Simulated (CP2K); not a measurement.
# NEXAFS of thiazole from linear-response TDDFT

Where do the core excitations of thiazole lie (S L₂,₃ and N K edges), and which settings decide that?

Program: CP2K 2026.2. Level of theory: linear-response TDDFT with core-valence separation, all-electron GAPW. Results are calculated unless marked as measured.

This is a report of a sequence of runs, with most program output left out.

## 1. Set-up

Bond lengths: C1–C2 1.379 Å, C2–S3 1.715 Å, S3–C4 1.716 Å, C1–N5 1.381 Å, C4–N5 1.315 Å, C1–H6 1.083 Å, C2–H7 1.080 Å, C4–H8 1.082 Å. Angles: C1–C2–S3 109.7°, C1–C2–H7 128.6°, S3–C2–H7 121.7°, C2–C1–N5 115.7°, C2–C1–H6 125.1°, N5–C1–H6 119.2°, C2–S3–C4 89.2°, S3–C4–N5 116.2°, S3–C4–H8 121.5°, N5–C4–H8 122.3°, C1–N5–C4 109.2°.

## 2. Geometry

The start structure is a rough guess, built from the bonding pattern.

File run.inp:

```
&GLOBAL
  PROJECT mol
  RUN_TYPE GEO_OPT
  PRINT_LEVEL LOW
  PREFERRED_DIAG_LIBRARY SCALAPACK
&END GLOBAL
&MOTION
  &GEO_OPT
    OPTIMIZER BFGS
    MAX_ITER 60
    MAX_FORCE 6.0E-4
    MAX_DR 6.0E-3
    RMS_DR 3.0E-3
  &END GEO_OPT
&END MOTION
&FORCE_EVAL
  &DFT
    BASIS_SET_FILE_NAME BASIS_MOLOPT_UZH
    POTENTIAL_FILE_NAME POTENTIAL_UZH
    CHARGE 0
    &MGRID
      CUTOFF 320
      REL_CUTOFF 40
    &END MGRID
    &SCF
      EPS_SCF 1.0E-6
      MAX_SCF 60
    &END SCF
    &XC
      &XC_FUNCTIONAL PBE
      &END XC_FUNCTIONAL
    &END XC
  &END DFT
  &SUBSYS
    &CELL
      ABC 12 12 12
      PERIODIC XYZ
    &END CELL
    &TOPOLOGY
      &CENTER_COORDINATES
      &END CENTER_COORDINATES
    &END TOPOLOGY
    &COORD
      C    -0.636700   -0.747700    0.180600
      C    -0.996700    0.561900   -0.056400
      S     0.408700    1.510100   -0.317500
      C     1.370000    0.106000   -0.094400
      N     0.719600   -1.008700    0.158800
      H    -1.328000   -1.558500    0.376400
      H    -1.986500    0.993600   -0.087800
      H     2.449500    0.143300   -0.159700
    &END COORD
    &KIND C
      BASIS_SET TZV2P-MOLOPT-PBE-GTH-q4
      POTENTIAL GTH-PBE-q4
    &END KIND
    &KIND S
      BASIS_SET TZV2P-MOLOPT-PBE-GTH-q6
      POTENTIAL GTH-PBE-q6
    &END KIND
    &KIND N
      BASIS_SET TZV2P-MOLOPT-PBE-GTH-q5
      POTENTIAL GTH-PBE-q5
    &END KIND
    &KIND H
      BASIS_SET TZV2P-MOLOPT-PBE-GTH-q1
      POTENTIAL GTH-PBE-q1
    &END KIND
  &END SUBSYS
&END FORCE_EVAL
```

On the command line:

```sh
$ OMP_NUM_THREADS=2 cp2k.psmp -i run.inp -o run.out
```

Wall time 3.9 min (2 threads of Arm Neoverse V1, shared host); peak memory 1 GiB.

The optimisation converged. Bond lengths (Å): C1–C2 1.375, C1–N5 1.375, C2–S3 1.715, S3–C4 1.733, C4–N5 1.313, C–H 1.085 to 1.088.

## 3. S L₂,₃ edge, PBEh(45%), aug-cc-pVDZ

One atom of each bonding pattern is excited: S3 (bonded to 2 C).

File run.inp:

```
&GLOBAL
  PROJECT mol
  RUN_TYPE ENERGY
  PRINT_LEVEL LOW
  PREFERRED_DIAG_LIBRARY SCALAPACK
&END GLOBAL
&FORCE_EVAL
  &DFT
    BASIS_SET_FILE_NAME EMSL_BASIS_SETS
    POTENTIAL_FILE_NAME POTENTIAL
    AUTO_BASIS RI_XAS MEDIUM
    CHARGE 0
    &MGRID
      CUTOFF 300
      REL_CUTOFF 50
      NGRIDS 5
    &END MGRID
    &QS
      METHOD GAPW
    &END QS
    &POISSON
      PERIODIC NONE
      PSOLVER WAVELET
    &END POISSON
    &SCF
      SCF_GUESS ATOMIC
      EPS_SCF 1.0E-07
      MAX_SCF 60
    &END SCF
    &RELATIVISTIC
      METHOD ZORA
      ZORA_TYPE MP
      TRANSFORMATION ATOM
    &END RELATIVISTIC
    &XC
      &XC_FUNCTIONAL
        &HYB_GGA_XC_PBEH
          _BETA 0.45
        &END HYB_GGA_XC_PBEH
      &END XC_FUNCTIONAL
      &HF
        FRACTION 0.45
        &MEMORY
          MAX_MEMORY 3000
        &END MEMORY
      &END HF
    &END XC
    &XAS_TDP
      &DONOR_STATES
        DEFINE_EXCITED BY_INDEX
        ATOM_LIST 3
        STATE_TYPES 2p
        N_SEARCH 9
        LOCALIZE
      &END DONOR_STATES
      TAMM_DANCOFF T
      N_EXCITED 16
      EXCITATIONS RCS_SINGLET
      EXCITATIONS RCS_TRIPLET
      SOC
      GRID S 150 200
      &KERNEL
        RI_REGION 3
        &XC_FUNCTIONAL
          &HYB_GGA_XC_PBEH
            _BETA 0.45
          &END HYB_GGA_XC_PBEH
        &END XC_FUNCTIONAL
        &EXACT_EXCHANGE
          FRACTION 0.45
        &END EXACT_EXCHANGE
      &END KERNEL
    &END XAS_TDP
    &LOCALIZE
    &END LOCALIZE
  &END DFT
  &SUBSYS
    &CELL
      ABC 13 13 13
      PERIODIC NONE
    &END CELL
    &TOPOLOGY
      &CENTER_COORDINATES
      &END CENTER_COORDINATES
    &END TOPOLOGY
    &COORD
      C    -0.638570   -0.744780    0.178838
      C    -0.998119    0.561822   -0.054303
      S     0.407309    1.510084   -0.314854
      C     1.380655    0.093971   -0.093610
      N     0.710609   -1.007384    0.157137
      H    -1.335712   -1.557421    0.374094
      H    -1.991463    0.997499   -0.085188
      H     2.465290    0.146209   -0.162115
    &END COORD
    &KIND C
      BASIS_SET aug-cc-pVDZ
      POTENTIAL ALL
    &END KIND
    &KIND S
      BASIS_SET aug-cc-pVDZ
      POTENTIAL ALL
    &END KIND
    &KIND N
      BASIS_SET aug-cc-pVDZ
      POTENTIAL ALL
    &END KIND
    &KIND H
      BASIS_SET aug-cc-pVDZ
      POTENTIAL ALL
    &END KIND
  &END SUBSYS
&END FORCE_EVAL
```

The job ended after 61 s (2 threads; peak memory 1.5 GiB).

146 basis functions. The leading line of an atom is its first one with 35 % of the strongest within 2.5 eV of its lowest line over the strength cut. The first lines with a strength over 0.0003, states within 0.01 eV together:

```
              atom  energy (eV)  states  strength, one atom
S3 (bonded to 2 C)       164.26       1              0.0003
                         164.52       1              0.0022
                         164.83       1              0.0019
                         165.36       2              0.0003
                         165.59       2              0.0016
                         165.95       1              0.0042
                         166.63       1              0.0010
```

Broadened with Gaussians of full width 0.5 eV, alike atoms added (oscillator strength per eV; rows of zeros left out):

```
E (eV)    sum
164.00  0.001
164.25  0.003
164.50  0.006
164.75  0.006
165.00  0.003
165.25  0.002
165.50  0.004
165.75  0.008
166.00  0.008
166.25  0.005
166.50  0.011
166.75  0.023
167.00  0.017
167.25  0.008
167.50  0.006
167.75  0.014
168.00  0.017
168.25  0.012
168.50  0.006
168.75  0.004
169.00  0.005
169.25  0.004
169.50  0.004
169.75  0.003
170.00  0.005
170.25  0.005
170.50  0.002
170.75  0.002
171.00  0.002
171.25  0.002
```

## 4. GW2X correction, S L₂,₃ edge

Changed: GW2X switched on. The orbitals of the earlier run with this functional and basis are copied in, so most of the SCF is skipped.

run.inp, as its differences from that of step 3:

```diff
@@ -25,3 +25,3 @@
     &SCF
-      SCF_GUESS ATOMIC
+      SCF_GUESS RESTART
       EPS_SCF 1.0E-07
@@ -72,2 +72,4 @@
       &END KERNEL
+      &GW2X
+      &END GW2X
     &END XAS_TDP
```

Run time: 22 s. Hardware: 2 threads; peak memory 1.5 GiB; 35 s of CPU time.

The closing ENERGY line (-568.953 Ha) differs from the SCF total energy (-570.412 Ha); it is printed after the GW2X step and isn't used here.

The lowest line over the strength cut lies at 167.33 eV, against 164.26 eV (PBEh(45%), aug-cc-pVDZ).

Core ionisation energies at this level: S3 171.62/171.71/172.79 eV; the 2p½ level lies 1.12 eV above the 2p3/2 pair.

## 5. N K edge, PBEh(45%), aug-cc-pVDZ

One atom of each bonding pattern is excited: N5 (bonded to 2 C).

run.inp, as its differences from that of step 4:

```diff
@@ -25,3 +25,3 @@
     &SCF
-      SCF_GUESS RESTART
+      SCF_GUESS ATOMIC
       EPS_SCF 1.0E-07
@@ -29,7 +29,2 @@
     &END SCF
-    &RELATIVISTIC
-      METHOD ZORA
-      ZORA_TYPE MP
-      TRANSFORMATION ATOM
-    &END RELATIVISTIC
     &XC
@@ -50,4 +45,4 @@
         DEFINE_EXCITED BY_INDEX
-        ATOM_LIST 3
-        STATE_TYPES 2p
+        ATOM_LIST 5
+        STATE_TYPES 1s
         N_SEARCH 9
@@ -56,7 +51,4 @@
       TAMM_DANCOFF T
-      N_EXCITED 16
-      EXCITATIONS RCS_SINGLET
-      EXCITATIONS RCS_TRIPLET
-      SOC
-      GRID S 150 200
+      N_EXCITED 30
+      GRID N 150 200
       &KERNEL
@@ -72,4 +64,2 @@
       &END KERNEL
-      &GW2X
-      &END GW2X
     &END XAS_TDP
```

Elapsed: 62 s, on 2 threads; peak memory 1.6 GiB.

146 basis functions. The leading line of an atom is its first one with 35 % of the strongest within 2.5 eV of its lowest line over the strength cut. The first lines with a strength over 0.0015, states within 0.01 eV together:

```
              atom  energy (eV)  states  strength, one atom
N5 (bonded to 2 C)       395.29       1              0.0493
                         398.23       1              0.0063
                         399.18       1              0.0081
                         400.26       1              0.0033
                         401.09       1              0.0018
                         402.04       1              0.0058
                         402.38       1              0.0017
```

On this uncorrected scale the thresholds (GW2X ionisation energy less its shift, from the run below) lie at N5 400.8 eV; lines above them are discretised continuum.

Broadened with Gaussians of full width 0.5 eV, alike atoms added (oscillator strength per eV; rows of zeros left out):

```
E (eV)    sum
394.75  0.004
395.00  0.036
395.25  0.090
395.50  0.058
395.75  0.009
397.75  0.001
398.00  0.007
398.25  0.012
398.50  0.005
398.75  0.003
399.00  0.011
399.25  0.015
399.50  0.006
399.75  0.001
400.00  0.004
400.25  0.007
400.50  0.006
400.75  0.003
401.00  0.004
401.25  0.003
401.50  0.001
401.75  0.004
402.00  0.012
402.25  0.015
402.50  0.015
402.75  0.009
403.00  0.005
403.25  0.013
403.50  0.023
403.75  0.023
404.00  0.016
404.25  0.005
404.50  0.005
404.75  0.015
405.00  0.024
405.25  0.043
405.50  0.035
405.75  0.014
406.00  0.010
```

## 6. GW2X correction, N K edge

Changed: GW2X switched on. The orbitals of the earlier run with this functional and basis are copied in, so most of the SCF is skipped.

run.inp, as its differences from that of step 5:

```diff
@@ -25,3 +25,3 @@
     &SCF
-      SCF_GUESS ATOMIC
+      SCF_GUESS RESTART
       EPS_SCF 1.0E-07
@@ -64,2 +64,4 @@
       &END KERNEL
+      &GW2X
+      &END GW2X
     &END XAS_TDP
```

Run time: 21 s. Hardware: 2 threads; peak memory 1.5 GiB; 33 s of CPU time.

The closing ENERGY line (-567.318 Ha) differs from the SCF total energy (-568.776 Ha); it is printed after the GW2X step and isn't used here.

Against PBEh(45%) in aug-cc-pVDZ, the leading line moves by +4.74 eV, to 400.03 eV.

```
atom  GW2X shift (eV)  core ionisation energy (eV)  leading line (eV)  term value (eV)
  N5             4.73                       405.58             400.03             5.55
```

## 7. Another functional, S L₂,₃ edge

Changed: functional from PBEh(45%) to PBE.

run.inp, as its differences from that of step 3:

```diff
@@ -36,12 +36,5 @@
       &XC_FUNCTIONAL
-        &HYB_GGA_XC_PBEH
-          _BETA 0.45
-        &END HYB_GGA_XC_PBEH
+        &PBE
+        &END PBE
       &END XC_FUNCTIONAL
-      &HF
-        FRACTION 0.45
-        &MEMORY
-          MAX_MEMORY 3000
-        &END MEMORY
-      &END HF
     &END XC
@@ -64,9 +57,5 @@
         &XC_FUNCTIONAL
-          &HYB_GGA_XC_PBEH
-            _BETA 0.45
-          &END HYB_GGA_XC_PBEH
+          &PBE
+          &END PBE
         &END XC_FUNCTIONAL
-        &EXACT_EXCHANGE
-          FRACTION 0.45
-        &END EXACT_EXCHANGE
       &END KERNEL
```

Run time: 47 s. Hardware: 2 threads; peak memory 1.1 GiB.

The lowest line over the strength cut lies at 155.85 eV, against 164.26 eV (PBEh(45%), aug-cc-pVDZ).

## 8. Another functional, N K edge

Changed: functional from PBEh(45%) to PBE0.

run.inp, as its differences from that of step 5:

```diff
@@ -32,3 +32,2 @@
         &HYB_GGA_XC_PBEH
-          _BETA 0.45
         &END HYB_GGA_XC_PBEH
@@ -36,3 +35,3 @@
       &HF
-        FRACTION 0.45
+        FRACTION 0.25
         &MEMORY
@@ -57,3 +56,2 @@
           &HYB_GGA_XC_PBEH
-            _BETA 0.45
           &END HYB_GGA_XC_PBEH
@@ -61,3 +59,3 @@
         &EXACT_EXCHANGE
-          FRACTION 0.45
+          FRACTION 0.25
         &END EXACT_EXCHANGE
```

Wall time 59 s (2 threads); peak memory 1.6 GiB; 96 s of CPU time.

Against PBEh(45%) in aug-cc-pVDZ, the leading line moves by -6.62 eV, to 388.67 eV; the strength of N5's goes from 0.0493 to 0.0324. The next line of N5 over the strength cut lies 1.77 eV higher, against 2.94.

## 9. Another basis, S L₂,₃ edge

Changed: basis from aug-cc-pVDZ to pc-1.

run.inp, as its differences from that of step 3:

```diff
@@ -96,3 +96,3 @@
     &KIND C
-      BASIS_SET aug-cc-pVDZ
+      BASIS_SET pc-1
       POTENTIAL ALL
@@ -100,3 +100,3 @@
     &KIND S
-      BASIS_SET aug-cc-pVDZ
+      BASIS_SET pc-1
       POTENTIAL ALL
@@ -104,3 +104,3 @@
     &KIND N
-      BASIS_SET aug-cc-pVDZ
+      BASIS_SET pc-1
       POTENTIAL ALL
@@ -108,3 +108,3 @@
     &KIND H
-      BASIS_SET aug-cc-pVDZ
+      BASIS_SET pc-1
       POTENTIAL ALL
```

Elapsed: 45 s, on 2 threads; peak memory 1.2 GiB.

The lowest line over the strength cut lies at 163.70 eV, against 164.26 eV (PBEh(45%), aug-cc-pVDZ).

```
              atom  energy (eV)  states  strength, one atom
S3 (bonded to 2 C)       163.70       3              0.0004
                         163.87       1              0.0026
                         164.21       1              0.0023
                         164.78       2              0.0003
```

## 10. Another basis, N K edge

Changed: basis from aug-cc-pVDZ to pc-2.

run.inp, as its differences from that of step 5:

```diff
@@ -88,3 +88,3 @@
     &KIND C
-      BASIS_SET aug-cc-pVDZ
+      BASIS_SET pc-2
       POTENTIAL ALL
@@ -92,3 +92,3 @@
     &KIND S
-      BASIS_SET aug-cc-pVDZ
+      BASIS_SET pc-2
       POTENTIAL ALL
@@ -96,3 +96,3 @@
     &KIND N
-      BASIS_SET aug-cc-pVDZ
+      BASIS_SET pc-2
       POTENTIAL ALL
@@ -100,3 +100,3 @@
     &KIND H
-      BASIS_SET aug-cc-pVDZ
+      BASIS_SET pc-2
       POTENTIAL ALL
```

Elapsed: 74 s, on 2 threads; peak memory 2.1 GiB.

Against PBEh(45%) in aug-cc-pVDZ, the leading line moves by -0.47 eV, to 394.82 eV; the strength of N5's goes from 0.0493 to 0.0521.

```
              atom  energy (eV)  states  strength, one atom
N5 (bonded to 2 C)       394.82       1              0.0521
                         397.77       1              0.0069
                         398.73       1              0.0096
                         400.80       1              0.0017
```

## 11. The S L₂,₃ edge level by level

```
           level  exact exchange (%)  S3 (eV)
             PBE                   0    154.8
       PBEh(45%)                  45    164.6
PBEh(45%) + GW2X                  45    167.7
```

First maxima of the broadened partial spectra.

## 12. The N K edge level by level

```
           level  exact exchange (%)  N5 (eV)
            PBE0                  25   388.67
       PBEh(45%)                  45   395.29
PBEh(45%) + GW2X                  45   400.03
```

Leading lines.

## 13. Summary of results

```yaml
n_1s_ionisation_energy_pbeh_45_gw2x: N5 405.58 eV
s_l_edge_leading_lines_pbeh_45_gw2x: S3 167.59 eV
n_k_edge_leading_lines_pbeh_45_gw2x: N5 400.03 eV
```

What this shows: At the N K edge the leading line of N5 moves from 388.7 eV (PBE0) to 395.3 eV (PBEh(45%)); with GW2X it lies at 400.0 eV (PBEh(45%)). Lines are vertical, at one geometry, with no vibrational structure. GW2X ionisation energies and lines can be off by 1 to 2 eV either way, and a good line position may hide errors that cancel. Rydberg lines, and the discretised continuum above threshold, depend on the basis and the box.

[Logs are printed without paths, hosts, clocks, repeated set-up lines and the standing remarks that a program may print on its own settings, such as how far it seeks lower states.]

[Hosts, paths, dates, database ids (printed as entryN), source tags and the programs' standing remarks are cut or masked in the printed files.]
